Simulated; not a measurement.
# Settings and their price: random alloy of the zinc-blende GaP-InP line, x = 0.625 (64 atoms)

The cell holds 64 atoms: 12 Ga, 32 P and 20 In. Cell: a = 11.582 Å, b = 11.582 Å, c = 11.582 Å, α = 90.0°, β = 90.0°, γ = 90.0°. It derives from GaP (zinc-blende GaP-InP) and InP, repeated 2×2×2. Zinc-blende GaP-InP: 64 atoms, 20 of 32 Ga sites given to In at random, cell and internal coordinates interpolated linearly between the end members (Vegard's rule); not relaxed, displaced by a Gaussian of 0.02 Å. Lattice constants are starting values near those of PBE.

Geometry: as in the input.

Reference run: Kohn-Sham DFT, PBE, PAW (set soft_2), plane waves, cutoff 420 eV, Γ point, fermi-dirac smearing of 0.025 eV.

```
r.m.s. force component                           : 0.5157 eV/Å
pressure                                         : 0.964 GPa
gap (highest filled to lowest empty level) : 0.6331 eV
SCF cycles                                       : 8
time                                             : 14 s on 8 threads of Arm Neoverse V2, shared host
```

Q: Estimate how much each variant changes the results, and its time and memory.
- functional HSE06
- functional r2SCAN (500 eV)
- functional LDA
- functional HSE06, support functions
- functional PBE0
- functional PBEsol
- functional B3LYP
- hamiltonian.xc = "pbesol"

Each row is set against the plane-wave reference (Kohn-Sham DFT, PBE, PAW (set soft_2), plane waves; r.m.s. force component 0.516 eV/Å). Times are for 8 threads of Arm Neoverse V2, shared host. The reference's time includes grids, which some other runs skip.

| run | Δ force, r.m.s. (meV/Å) | share of r.m.s. force (%) | Δ pressure (GPa) | Δ gap (eV) | cycles | time | host memory (GiB) |
| --- | --- | --- | --- | --- | --- | --- | --- |
| reference | - | - | - | - | 8 | 14 s | 1.9 |
| functional HSE06 | 17.5 | 3.40 | -1.88 | 0.847 | 24 | 3.6 min | 4.6 |
| functional r2SCAN (500 eV) | 25.3 | 4.90 | -1.86 | 0.429 | 9 | 35 s | 4.3 |
| functional LDA | 38.7 | 7.51 | -4.45 | -0.222 | 9 | 13 s | 1.7 |
| functional HSE06, support functions | 17.3 | 3.36 | -1.88 | 0.848 | 16 | 11 min | 11 |
| functional PBE0 | 20.2 | 3.92 | -2.11 | 1.52 | 24 | 3.8 min | 4.6 |
| functional PBEsol | 20.6 | 4.00 | -2.66 | -0.0871 | 8 | 13 s | 1.9 |
| functional B3LYP | 26.2 | 5.08 | 0.923 | 1.08 | 22 | 3.4 min | 4.6 |
| hamiltonian.xc = "pbesol" | 20.6 | 4.00 | -2.66 | -0.0871 | 8 | 12 s | 1.9 |

Among the changes of functional, dispersion, potentials or spin set against this reference that can be judged, functional LDA moves the forces most, by 39 meV/Å r.m.s. (7.5 %). Left aside here: functional HSE06, support functions (17 meV/Å) and hamiltonian.xc = "pbesol" (21 meV/Å). The gap changes by +0.85 eV with HSE06. 

[Logs are printed without paths, hosts, clocks, repeated set-up lines and the standing remarks that a program may print on its own settings, such as how far it seeks lower states.]

[Hosts, paths, dates, database ids (printed as entryN), source tags and the programs' standing remarks are cut or masked in the printed files.]
